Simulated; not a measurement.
# The Zr2CO2 MXene monolayer under a gate

Wanted: Fermi level and gate voltage of the Zr2CO2 MXene monolayer as it is charged.

Main program and level: unnamed code; plane-wave DFT, PBE-D3(BJ), built-in PAW.

## 1. The structure

The cell holds 5 atoms: 2 O, 2 Zr and 1 C. Cell: a = 3.289 Å, b = 3.289 Å, c = 40.953 Å, α = 90.0°, β = 90.0°, γ = 120.0°. Vacuum lies along c.

## 2. Relaxing the slab

The starting cell is a guess, so the in-plane lattice and the atoms are relaxed first, with the slab cut off from its images along the normal.

input.yaml reads:

```yaml
crystal:
  lattice:
    - [3.289, 0.0, 0.0]
    - [-1.6445, 2.848357553, 0.0]
    - [0.0, 0.0, 40.9529467957]
  atoms:
    - { symbol: O, position: [0.3333333333, 0.6666666667, 0.4395288107] }
    - { symbol: Zr, position: [0.6666666667, 0.3333333333, 0.4683111504] }
    - { symbol: C, position: [0.0, 0.0, 0.5] }
    - { symbol: Zr, position: [0.3333333333, 0.6666666667, 0.5316888496] }
    - { symbol: O, position: [0.6666666667, 0.3333333333, 0.5604711893] }
  periodic: [true, true, false]
kpoints:
  mp_grid: { grid: [12, 12, 1] }
hamiltonian:
  xc: pbe
  dispersion: d3bj
scf:
  occupations: { method: fermi_dirac, width: 0.05 }
  convergence: { dr2_threshold: 1.0e-09 }
relax:
  f_tol: 0.004
  max_steps: 90
  cell: {}
output:
  write_potential: true
  write_density: true
  volumetric_format: npy
```

Command:

```
$ dft run input.yaml --threads 4 --pin off --max-ram 16384MiB --backend cpu --events-out ev --progress --plain --runs-dir out
```

Numbers of over 12 decimals in the logs are rounded to 6 here.

What it wrote:

```text
Warning: relax.cell: scf.convergence.dr2_threshold = 1e-9 eV is looser than the 2.23622978781e-10 eV advised for a relaxation that steers and ends on the stress (1e-10 eV for each atom of the cell: 5, times the square of relax.cell.stress_2d_tol = 0.05 N/m over 15.0 Å (the atoms' height at the walk's start and 5 Å past either face), 3.344e-2 GPa, over a crystal's default 0.05). What an SCF threshold leaves in a stress goes as its square root, and in the free energy as the threshold itself, and one threshold admits the most on a small cell: [figures from the program's tests cut] Set scf.convergence.dr2_threshold to 2.23622978781e-10 eV or tighter. [rest of the remark cut]
Engine: dft, x86_64-unknown-linux-gnu
Pseudopotentials: kind: paw
Pseudopotential: O, paw, valence charge 6, recommended cutoff 420 eV (normal), O.paw
Pseudopotential: Zr, paw, valence charge 12, recommended cutoff 420 eV (normal), Zr.paw
Pseudopotential: C, paw, valence charge 4, recommended cutoff 420 eV (normal), C.paw
Functional definition: PBE
  parameter kappa = 0.804
  parameter beta = 0.066725
  exchange = pbe_x(kappa = kappa, mu = beta*pi^2/3)
  correlation = pbe_c(beta = beta)
Crystal: 5 atoms, lattice volume = 383.657 Å³
Basis set: ecut = 420 eV, 7625 PW (Γ), exchange–correlation on 48×48×576 points (8 copies of the dense FFT grid, shifted against one another)
Bands: 25, of which v1, the nominal top of the filled ones, is band 20 counted from 1 (19 counted from 0)
Symmetry: 12 space group operations
Space group: P-3m1 (ITA 164), of the structure as read, at distance tolerance 7.3e-5 Å
k-points: 19 of 144
Non-local potential: O, projectors of the file, l = 0: 2, l = 1: 2, l = 2: 1
Non-local potential: Zr, projectors of the file, l = 0: 3, l = 1: 2, l = 2: 2, l = 3: 2
Non-local potential: C, projectors of the file, l = 0: 2, l = 1: 2, l = 2: 1
PAW form: soft (Blöchl's): semilocal exchange-correlation on the pseudo side does not see the compensation charge
PAW one-centre angular grid: O, 110 points (default); XC on 64 Gauss nodes
PAW one-centre angular grid: Zr, 590 points (default); XC on 64 Gauss nodes
PAW one-centre angular grid: C, 110 points (default); XC on 64 Gauss nodes
Initial density: superposition of atomic densities (neutral atoms: chi_scale 0, normalization atom), corrected by the library's trained network
Initial wavefunctions: pseudopotential atomic-orbital guess
Functional: x = pbe(κ = 0.804, μ = 0.219515), c = pbe(β = 0.066725)
SCF iter   1: F=—  HF=-9759.728690 eV  |F-HF|=—  |Δ(HF+E_count)|=         —  Δρ=2.13e-3  dr2=2.29e-2  ethr=1.77e-3  ⟨swp⟩=11.1  Hψ=3379  notcnv=0
preconditioner: auto → Resta (q_TF=auto, 1.872 Å⁻¹)  ε∞=2.1  [insulator: Δε(μ)=0.760 eV  Ē_g=8.987 eV  σ=0.050 eV  W_gap=1.00  n_scr=24 (ndim 8)  ℏωp=9.3 eV  f_vac=0.805  D(μ)=0.00/eV (n_scr^D=0)  ε∞_Penn≈2.1  vacuum switching on, ρ_ref=5.9e-3 e/Å³]
SCF iter   2: F=—  HF=-9759.725420 eV  |F-HF|=—  |Δ(HF+E_count)|=   3.27e-3  Δρ=1.48e-3  dr2=9.15e-3  ethr=5.72e-5  ⟨swp⟩=3.2  Hψ=1238  notcnv=0  defer=10
SCF iter   3: F=—  HF=-9759.724697 eV  |F-HF|=—  |Δ(HF+E_count)|=   7.24e-4  Δρ=7.95e-4  dr2=3.37e-3  ethr=2.29e-5  ⟨swp⟩=2.9  Hψ=849  notcnv=0  defer=10
SCF iter   4: F=—  HF=-9759.724776 eV  |F-HF|=—  |Δ(HF+E_count)|=   7.92e-5  Δρ=3.33e-4  dr2=4.67e-4  ethr=8.42e-6  ⟨swp⟩=2.6  Hψ=739  notcnv=0  defer=10
SCF iter   5: F=—  HF=-9759.725110 eV  |F-HF|=—  |Δ(HF+E_count)|=   3.34e-4  Δρ=1.09e-4  dr2=4.44e-5  ethr=1.17e-6  ⟨swp⟩=2.9  Hψ=916  notcnv=0  defer=10
SCF iter   6: F=—  HF=-9759.725308 eV  |F-HF|=—  |Δ(HF+E_count)|=   1.98e-4  Δρ=3.05e-5  dr2=4.30e-6  ethr=1.11e-7  ⟨swp⟩=3.3  Hψ=969  notcnv=0  defer=10
SCF iter   7: F=—  HF=-9759.725319 eV  |F-HF|=—  |Δ(HF+E_count)|=   1.06e-5  Δρ=5.18e-6  dr2=1.22e-7  ethr=1.07e-8  ⟨swp⟩=3.5  Hψ=960  notcnv=0  defer=10
SCF iter   8: F=—  HF=-9759.725314 eV  |F-HF|=—  |Δ(HF+E_count)|=   4.94e-6  Δρ=1.16e-6  dr2=5.88e-9  ethr=3.04e-10  ⟨swp⟩=3.4  Hψ=1075  notcnv=0  defer=10
SCF iter   9: F=-9759.725314 eV  HF=-9759.725314 eV  |F-HF|=2.91e-11  |Δ(HF+E_count)|=  7.66e-10  Δρ=1.51e-7  dr2=7.03e-11  ethr=2.50e-12  ⟨swp⟩=13.7  Hψ=4364  notcnv=0
SCF 1 converged in 9 iterations: F = -9759.725314 eV  dr2 = 7.03e-11
  greatest PAW one-centre occupation: 0.995 electrons in one spin orbital (limit 2), on the Zr atom at site 3 (counted from 0), in its partial waves of l = 0
relax step   1: F+E_penalty+E_count = -9759.72531409 eV  Δ(F+E_penalty+E_count) = +0.000e0 eV  max|allowed force component| = 4.909e0 eV/Å  Δτ_max = 0.0000 Å  P = -4.155 N/m  Ω = 383.657 Å³  fix = [c, alpha, beta]  reactions: c -0.000 N/m  (9 SCF iters, accepted)
Crystal: 5 atoms, lattice volume = 383.815 Å³
Initial density: handed on by an earlier stage of this run
Initial wavefunctions: those handed on with the density
iter 1 solved again at ethr=1.96e-3 eV; its pass at ethr=3.10e-3 eV (dr2=7.84e-1 eV) is discarded
SCF iter   1: F=—  HF=-9760.748927 eV  |F-HF|=—  |Δ(HF+E_count)|=         —  Δρ=1.31e-2  dr2=7.90e-1  ethr=1.96e-3  ⟨swp⟩=1.2  Hψ=4468  notcnv=0
preconditioner: auto → Resta (q_TF=auto, 1.872 Å⁻¹)  ε∞=1.9  [insulator: Δε(μ)=0.692 eV  Ē_g=9.571 eV  σ=0.050 eV  W_gap=1.00  n_scr=24 (ndim 8)  ℏωp=9.3 eV  f_vac=0.800  D(μ)=0.00/eV (n_scr^D=0)  ε∞_Penn≈1.9  vacuum switching on, ρ_ref=6.6e-3 e/Å³]
SCF iter   2: F=—  HF=-9760.513959 eV  |F-HF|=—  |Δ(HF+E_count)|=   2.35e-1  Δρ=4.98e-3  dr2=1.46e-1  ethr=1.96e-3  ⟨swp⟩=3.2  Hψ=933  notcnv=0
SCF iter   3: F=—  HF=-9760.500989 eV  |F-HF|=—  |Δ(HF+E_count)|=   1.30e-2  Δρ=4.55e-3  dr2=9.04e-2  ethr=3.64e-4  ⟨swp⟩=4.6  Hψ=1162  notcnv=0  defer=1
SCF iter   4: F=—  HF=-9760.485664 eV  |F-HF|=—  |Δ(HF+E_count)|=   1.53e-2  Δρ=1.19e-3  dr2=3.96e-3  ethr=2.26e-4  ⟨swp⟩=2.8  Hψ=940  notcnv=0
SCF iter   5: F=—  HF=-9760.486620 eV  |F-HF|=—  |Δ(HF+E_count)|=   9.55e-4  Δρ=7.25e-4  dr2=2.12e-3  ethr=9.90e-6  ⟨swp⟩=3.4  Hψ=1151  notcnv=0
SCF iter   6: F=—  HF=-9760.486337 eV  |F-HF|=—  |Δ(HF+E_count)|=   2.82e-4  Δρ=2.24e-4  dr2=1.15e-4  ethr=5.30e-6  ⟨swp⟩=2.8  Hψ=765  notcnv=0
SCF iter   7: F=—  HF=-9760.486345 eV  |F-HF|=—  |Δ(HF+E_count)|=   7.31e-6  Δρ=1.14e-4  dr2=4.44e-5  ethr=2.87e-7  ⟨swp⟩=3.2  Hψ=1094  notcnv=0
SCF iter   8: F=—  HF=-9760.486373 eV  |F-HF|=—  |Δ(HF+E_count)|=   2.82e-5  Δρ=3.93e-5  dr2=4.36e-6  ethr=1.11e-7  ⟨swp⟩=3.2  Hψ=906  notcnv=0
SCF iter   9: F=—  HF=-9760.486366 eV  |F-HF|=—  |Δ(HF+E_count)|=   6.70e-6  Δρ=1.13e-5  dr2=4.52e-7  ethr=1.09e-8  ⟨swp⟩=2.5  Hψ=923  notcnv=0
SCF iter  10: F=—  HF=-9760.486368 eV  |F-HF|=—  |Δ(HF+E_count)|=   1.58e-6  Δρ=5.65e-7  dr2=1.58e-9  ethr=1.13e-9  ⟨swp⟩=3.3  Hψ=920  notcnv=0
[...]
SCF iter   3: F=—  HF=-9760.606296 eV  |F-HF|=—  |Δ(HF+E_count)|=   8.78e-3  Δρ=2.92e-3  dr2=3.41e-2  ethr=2.14e-4  ⟨swp⟩=3.1  Hψ=1098  notcnv=0  defer=2
SCF iter   4: F=—  HF=-9760.601989 eV  |F-HF|=—  |Δ(HF+E_count)|=   4.31e-3  Δρ=6.34e-4  dr2=8.76e-4  ethr=8.53e-5  ⟨swp⟩=2.6  Hψ=827  notcnv=0  defer=2
SCF iter   5: F=—  HF=-9760.602263 eV  |F-HF|=—  |Δ(HF+E_count)|=   2.74e-4  Δρ=2.88e-4  dr2=4.07e-4  ethr=2.19e-6  ⟨swp⟩=3.4  Hψ=1064  notcnv=0  defer=2
SCF iter   6: F=—  HF=-9760.602188 eV  |F-HF|=—  |Δ(HF+E_count)|=   7.47e-5  Δρ=9.48e-5  dr2=1.83e-5  ethr=1.02e-6  ⟨swp⟩=2.7  Hψ=781  notcnv=0  defer=2
SCF iter   7: F=—  HF=-9760.602215 eV  |F-HF|=—  |Δ(HF+E_count)|=   2.72e-5  Δρ=2.02e-5  dr2=1.45e-6  ethr=4.58e-8  ⟨swp⟩=3.3  Hψ=1039  notcnv=0  defer=2
SCF iter   8: F=—  HF=-9760.602212 eV  |F-HF|=—  |Δ(HF+E_count)|=   3.67e-6  Δρ=3.44e-6  dr2=3.67e-8  ethr=3.62e-9  ⟨swp⟩=3.6  Hψ=1030  notcnv=0  defer=2
SCF iter   9: F=—  HF=-9760.602212 eV  |F-HF|=—  |Δ(HF+E_count)|=   5.54e-8  Δρ=9.28e-7  dr2=1.54e-9  ethr=9.18e-11  ⟨swp⟩=3.5  Hψ=1031  notcnv=0  defer=2
SCF iter  10: F=-9760.602212 eV  HF=-9760.602212 eV  |F-HF|=9.09e-11  |Δ(HF+E_count)|=   1.68e-9  Δρ=1.53e-7  dr2=9.47e-11  ethr=2.50e-12  ⟨swp⟩=12.2  Hψ=3901  notcnv=0
SCF 3 converged in 10 iterations: F = -9760.602212 eV  dr2 = 9.47e-11
relax step   3: F+E_penalty+E_count = -9760.60221158 eV  Δ(F+E_penalty+E_count) = -1.158e-1 eV  max|allowed force component| = 3.846e-1 eV/Å  Δτ_max = 0.1440 Å  P = -4.353 N/m  Ω = 397.671 Å³  energy of the carried Pulay correction = -6.430e-3 eV  fix = [c, alpha, beta]  reactions: c -0.000 N/m  (10 SCF iters, accepted)
[...]
relax step   4: F+E_penalty+E_count = -9760.69357713 eV  Δ(F+E_penalty+E_count) = -9.137e-2 eV  max|allowed force component| = 1.160e-1 eV/Å  Δτ_max = 0.0965 Å  P = +0.174 N/m  Ω = 383.231 Å³  energy of the carried Pulay correction = +1.991e-4 eV  fix = [c, alpha, beta]  reactions: c +0.000 N/m  (9 SCF iters, accepted)
[...]
relax step   5: F+E_penalty+E_count = -9760.69415701 eV  Δ(F+E_penalty+E_count) = -5.799e-4 eV  max|allowed force component| = 2.840e-3 eV/Å  Δτ_max = 0.0069 Å  P = +0.066 N/m  Ω = 383.953 Å³  energy of the carried Pulay correction = -1.379e-4 eV  fix = [c, alpha, beta]  reactions: c +0.000 N/m  (8 SCF iters, accepted)
[...]
relax step   6: F+E_penalty+E_count = -9760.69409083 eV  Δ(F+E_penalty+E_count) = +6.619e-5 eV  max|allowed force component| = 6.682e-4 eV/Å  Δτ_max = 0.0008 Å  P = +0.000 N/m  Ω = 384.116 Å³  energy of the carried Pulay correction = -2.140e-4 eV  fix = [c, alpha, beta]  reactions: c +0.000 N/m  (6 SCF iters, accepted)
Initial wavefunctions: pseudopotential atomic-orbital guess (no wavefunctions were taken with the density)
iter 1 solved again at ethr=3.33e-8 eV; its pass at ethr=3.10e-3 eV (dr2=1.33e-5 eV) is discarded
SCF iter   1: F=—  HF=-9760.694149 eV  |F-HF|=—  |Δ(HF+E_count)|=         —  Δρ=1.02e-5  dr2=1.46e-8  ethr=3.33e-8  ⟨swp⟩=7.7  Hψ=5959  notcnv=0
preconditioner: auto → Resta (q_TF=auto, 1.871 Å⁻¹)  ε∞=1.9  [insulator: Δε(μ)=0.950 eV  Ē_g=9.550 eV  σ=0.050 eV  W_gap=1.00  n_scr=24 (ndim 8)  ℏωp=9.3 eV  f_vac=0.810  D(μ)=0.00/eV (n_scr^D=0)  ε∞_Penn≈1.9  vacuum switching on, ρ_ref=6.6e-3 e/Å³]
SCF iter   2: F=—  HF=-9760.694260 eV  |F-HF|=—  |Δ(HF+E_count)|=   1.11e-4  Δρ=5.06e-6  dr2=4.06e-9  ethr=3.65e-11  ⟨swp⟩=4.7  Hψ=1483  notcnv=0
SCF iter   3: F=—  HF=-9760.694317 eV  |F-HF|=—  |Δ(HF+E_count)|=   5.67e-5  Δρ=1.28e-6  dr2=3.33e-9  ethr=1.01e-11  ⟨swp⟩=4.2  Hψ=1033  notcnv=0
SCF iter   4: F=-9760.694323 eV  HF=-9760.694322 eV  |F-HF|=3.08e-7  |Δ(HF+E_count)|=   5.73e-6  Δρ=2.41e-7  dr2=1.75e-10  ethr=2.50e-12  ⟨swp⟩=15.7  Hψ=4679  notcnv=0
SCF 7 converged in 4 iterations: F = -9760.694323 eV  dr2 = 1.75e-10
relax step   7: F+E_penalty+E_count = -9760.69432276 eV  Δ(F+E_penalty+E_count) = -2.319e-4 eV  max|allowed force component| = 7.058e-4 eV/Å  Δτ_max = 0.0000 Å  P = +0.012 N/m  Ω = 384.116 Å³  fix = [c, alpha, beta]  reactions: c +0.000 N/m  stress off target by 1.20e-2 N/m on what of the cell is left free  SCF on the basis re-selected at this cell (its energy is not comparable with the rows above)  (4 SCF iters)
basis re-selected at this cell: Δ(F+E_penalty+E_count) = -2.319e-4 eV, ΔP = +0.012 N/m vs the last step (what re-selecting the basis moved, of the pressure what is left beyond the Pulay correction that the steps carried, after the strain that the cell walked since its last selection, with what the two solves' SCF thresholds leave and, on support functions, any second-order correction that the steps lacked; it is no m [...]
WARN: The output density's exchange-correlation potential varies sharply where the density is thin. Do not read a vacuum level from v_tot or v_xc, or from such a field of the output density. On a cell that repeats whose density bears no net charge and no dipole along the vacuum's axis use v_es (v_loc + v_h of the components); under efield.dipole_correction with no amplitude use v_es + v_field, which holds any externa [...]
SCF converged after 4 iterations
Free energy (F): -9760.694323 eV
Harris-Foulkes:  -9760.694322 eV  (|F-HF|=3.08e-7)
Internal energy: -9760.694319 eV  (E = F + TS)
E sigma→0 (E₀):  -9760.694321 eV
Entropy (-TS):   -0.000004 eV (-0.001 meV/atom)
Fermi energy:    -4.929077 eV
--- Per-component energies (eV) ---
  E_band       = -884.289542
  E_kinetic    = 1108.997876
  E_local      = -129180.288754  (includes V_loc(G=0)·N_el)
  E_nonlocal   = 275.555925
  E_hartree    = 63890.440760
  E_xc         = -522.611369
  E_vxc        = -634.398187  (∫ρ·V_xc dr)
  E_paw        = -6320.558619  (= ΣΔE_a)
  E_vpaw       = -235.043778  (= ΣTr[D̂ρ^β])
  E_aug_tail   = 0.004967  (compensation charges beyond the density's cutoff)
  E_ewald      = 60988.817694
  E_disp       = -1.052798  (pairwise vdW)
  E_smearing   = -0.000004  (= −TS)
  E_closure    = 0.000000  (closes the sum)
  Σ components = -9760.694323   (vs F -9760.694323, Δ=0.00e0)
--- Forces (eV/Å), atoms counted from 1 ---
  atom   1  O      0.00000000    -0.00000000    -0.00007094
  atom   2  Zr     0.00000000    -0.00000000    -0.00070583
  atom   3  C      0.00000000     0.00000000     0.00000000
  atom   4  Zr    -0.00000000     0.00000000     0.00070583
  atom   5  O      0.00000000     0.00000000     0.00007094
  max |Σ_I F_I| component: 9.25e-18 eV/Å
--- 2D stress c σ (N/m, compression-positive) ---
        0.012024       0.000000       0.000000
        0.000000       0.012024       0.000000
        0.000000       0.000000       0.000000
  P = ½ c Tr σ = 0.0120 N/m
--- Band table (eV; the first three rows and the last of 19) ---
  k-point 0: bands = [... 16 lower, -9.5417, -6.5698, -5.3792, -5.3792, -3.5129, -3.5129, -3.0907, -2.0911, ... 1 higher]
  k-point 1: bands = [... 16 lower, -9.4290, -6.4448, -5.9210, -5.6368, -3.5233, -3.1921, -2.9866, -2.0514, ... 1 higher]
  k-point 2: bands = [... 16 lower, -9.1912, -6.9147, -6.2855, -6.0677, -3.8435, -2.6631, -2.5442, -1.7993, ... 1 higher]
  k-point 18: bands = [... 16 lower, -9.0088, -7.6591, -7.6332, -7.6332, -3.2063, -2.2778, -2.2778, -1.4564, ... 1 higher]
  the weakly bound empty levels are not read free of the cell's end (no_gap_told)
--- Relaxed structure (6 steps of the walk, 6 accepted, 1 SCFs on fresh bases) ---
  F+E_penalty+E_count = -9760.69432276 eV   max|allowed force component| = 7.058e-4 eV/Å   (the final SCF, on the basis selected at the relaxed cell)
  cell:  # Å, volume = 384.1155 Å³
    - [3.290963, 0.0, 0]
    - [-1.645482, 2.850058, 0]
    - [0, 0, 40.9529467957]
  atoms:
    - { symbol: O, position: [0.333333, 0.666667, 0.443375] }
    - { symbol: Zr, position: [0.666667, 0.333333, 0.465950] }
    - { symbol: C, position: [0, 0, 0.5] }
    - { symbol: Zr, position: [0.333333, 0.666667, 0.534050] }
    - { symbol: O, position: [0.666667, 0.333333, 0.556625] }
```

It took 47 s on 4 threads of Intel Xeon Platinum 8259CL at 2.50GHz (Skylake/Cascade Lake), shared host; peak memory 0.9 GiB; 2.6 min of CPU time.

Relaxation path:

```tsv
step	energy less that of the first step (eV)	largest force component (eV/Å)	volume (Å³)
1	0.0000	4.9089	383.66
2	-0.7611	2.2770	383.81
3	-0.8769	0.3846	397.67
4	-0.9683	0.1160	383.23
5	-0.9688	0.0028	383.95
6	-0.9688	0.0007	384.12
7*	-0.9690	0.0007	384.12
```

Relaxation steps marked * repeat the geometry before them on a plane-wave basis chosen anew for their cell, so energy and pressure can jump there.

Forces are held to the 12 operations that the run works with; a distortion that breaks them can't arise in this run.

```tsv
cell as run	before	after	change
a (Å)	3.289	3.291	+0.1 %
b (Å)	3.289	3.291	+0.1 %
```

The atoms that moved most (Å, along periodic axes as changes of fractional coordinates times the final cell, across vacuum about the mean position):

```tsv
atom	dx	dy	dz	length
O1	0.000	0.000	0.157	0.157
O5	0.000	0.000	-0.157	0.157
Zr4	0.000	0.000	0.097	0.097
Zr2	0.000	0.000	-0.097	0.097
```

The relaxed structure:

```xyz
5
Lattice="3.2910 0.0000 0.0000 -1.6455 2.8501 0.0000 0.0000 0.0000 40.9529" Properties=species:S:1:pos:R:3
O     0.0000    1.9000   18.1575
Zr    1.6455    0.9500   19.0820
C     0.0000    0.0000   20.4765
Zr    0.0000    1.9000   21.8709
O     1.6455    0.9500   22.7955
```

The lattice constant a goes from 3.289 to 3.291 Å.

(Part 1 of 4 ends here.)

[Logs are printed without paths, hosts, clocks, repeated set-up lines and the standing remarks that a program may print on its own settings, such as how far it seeks lower states.]

[Hosts, paths, dates, database ids (printed as entryN), source tags and the programs' standing remarks are cut or masked in the printed files.]

[Maps of the electrostatic potential energy from the program leave out the sawtooth potential of an applied field or a dipole correction, so their vacuum need not be flat; planar profiles and work functions include it.]
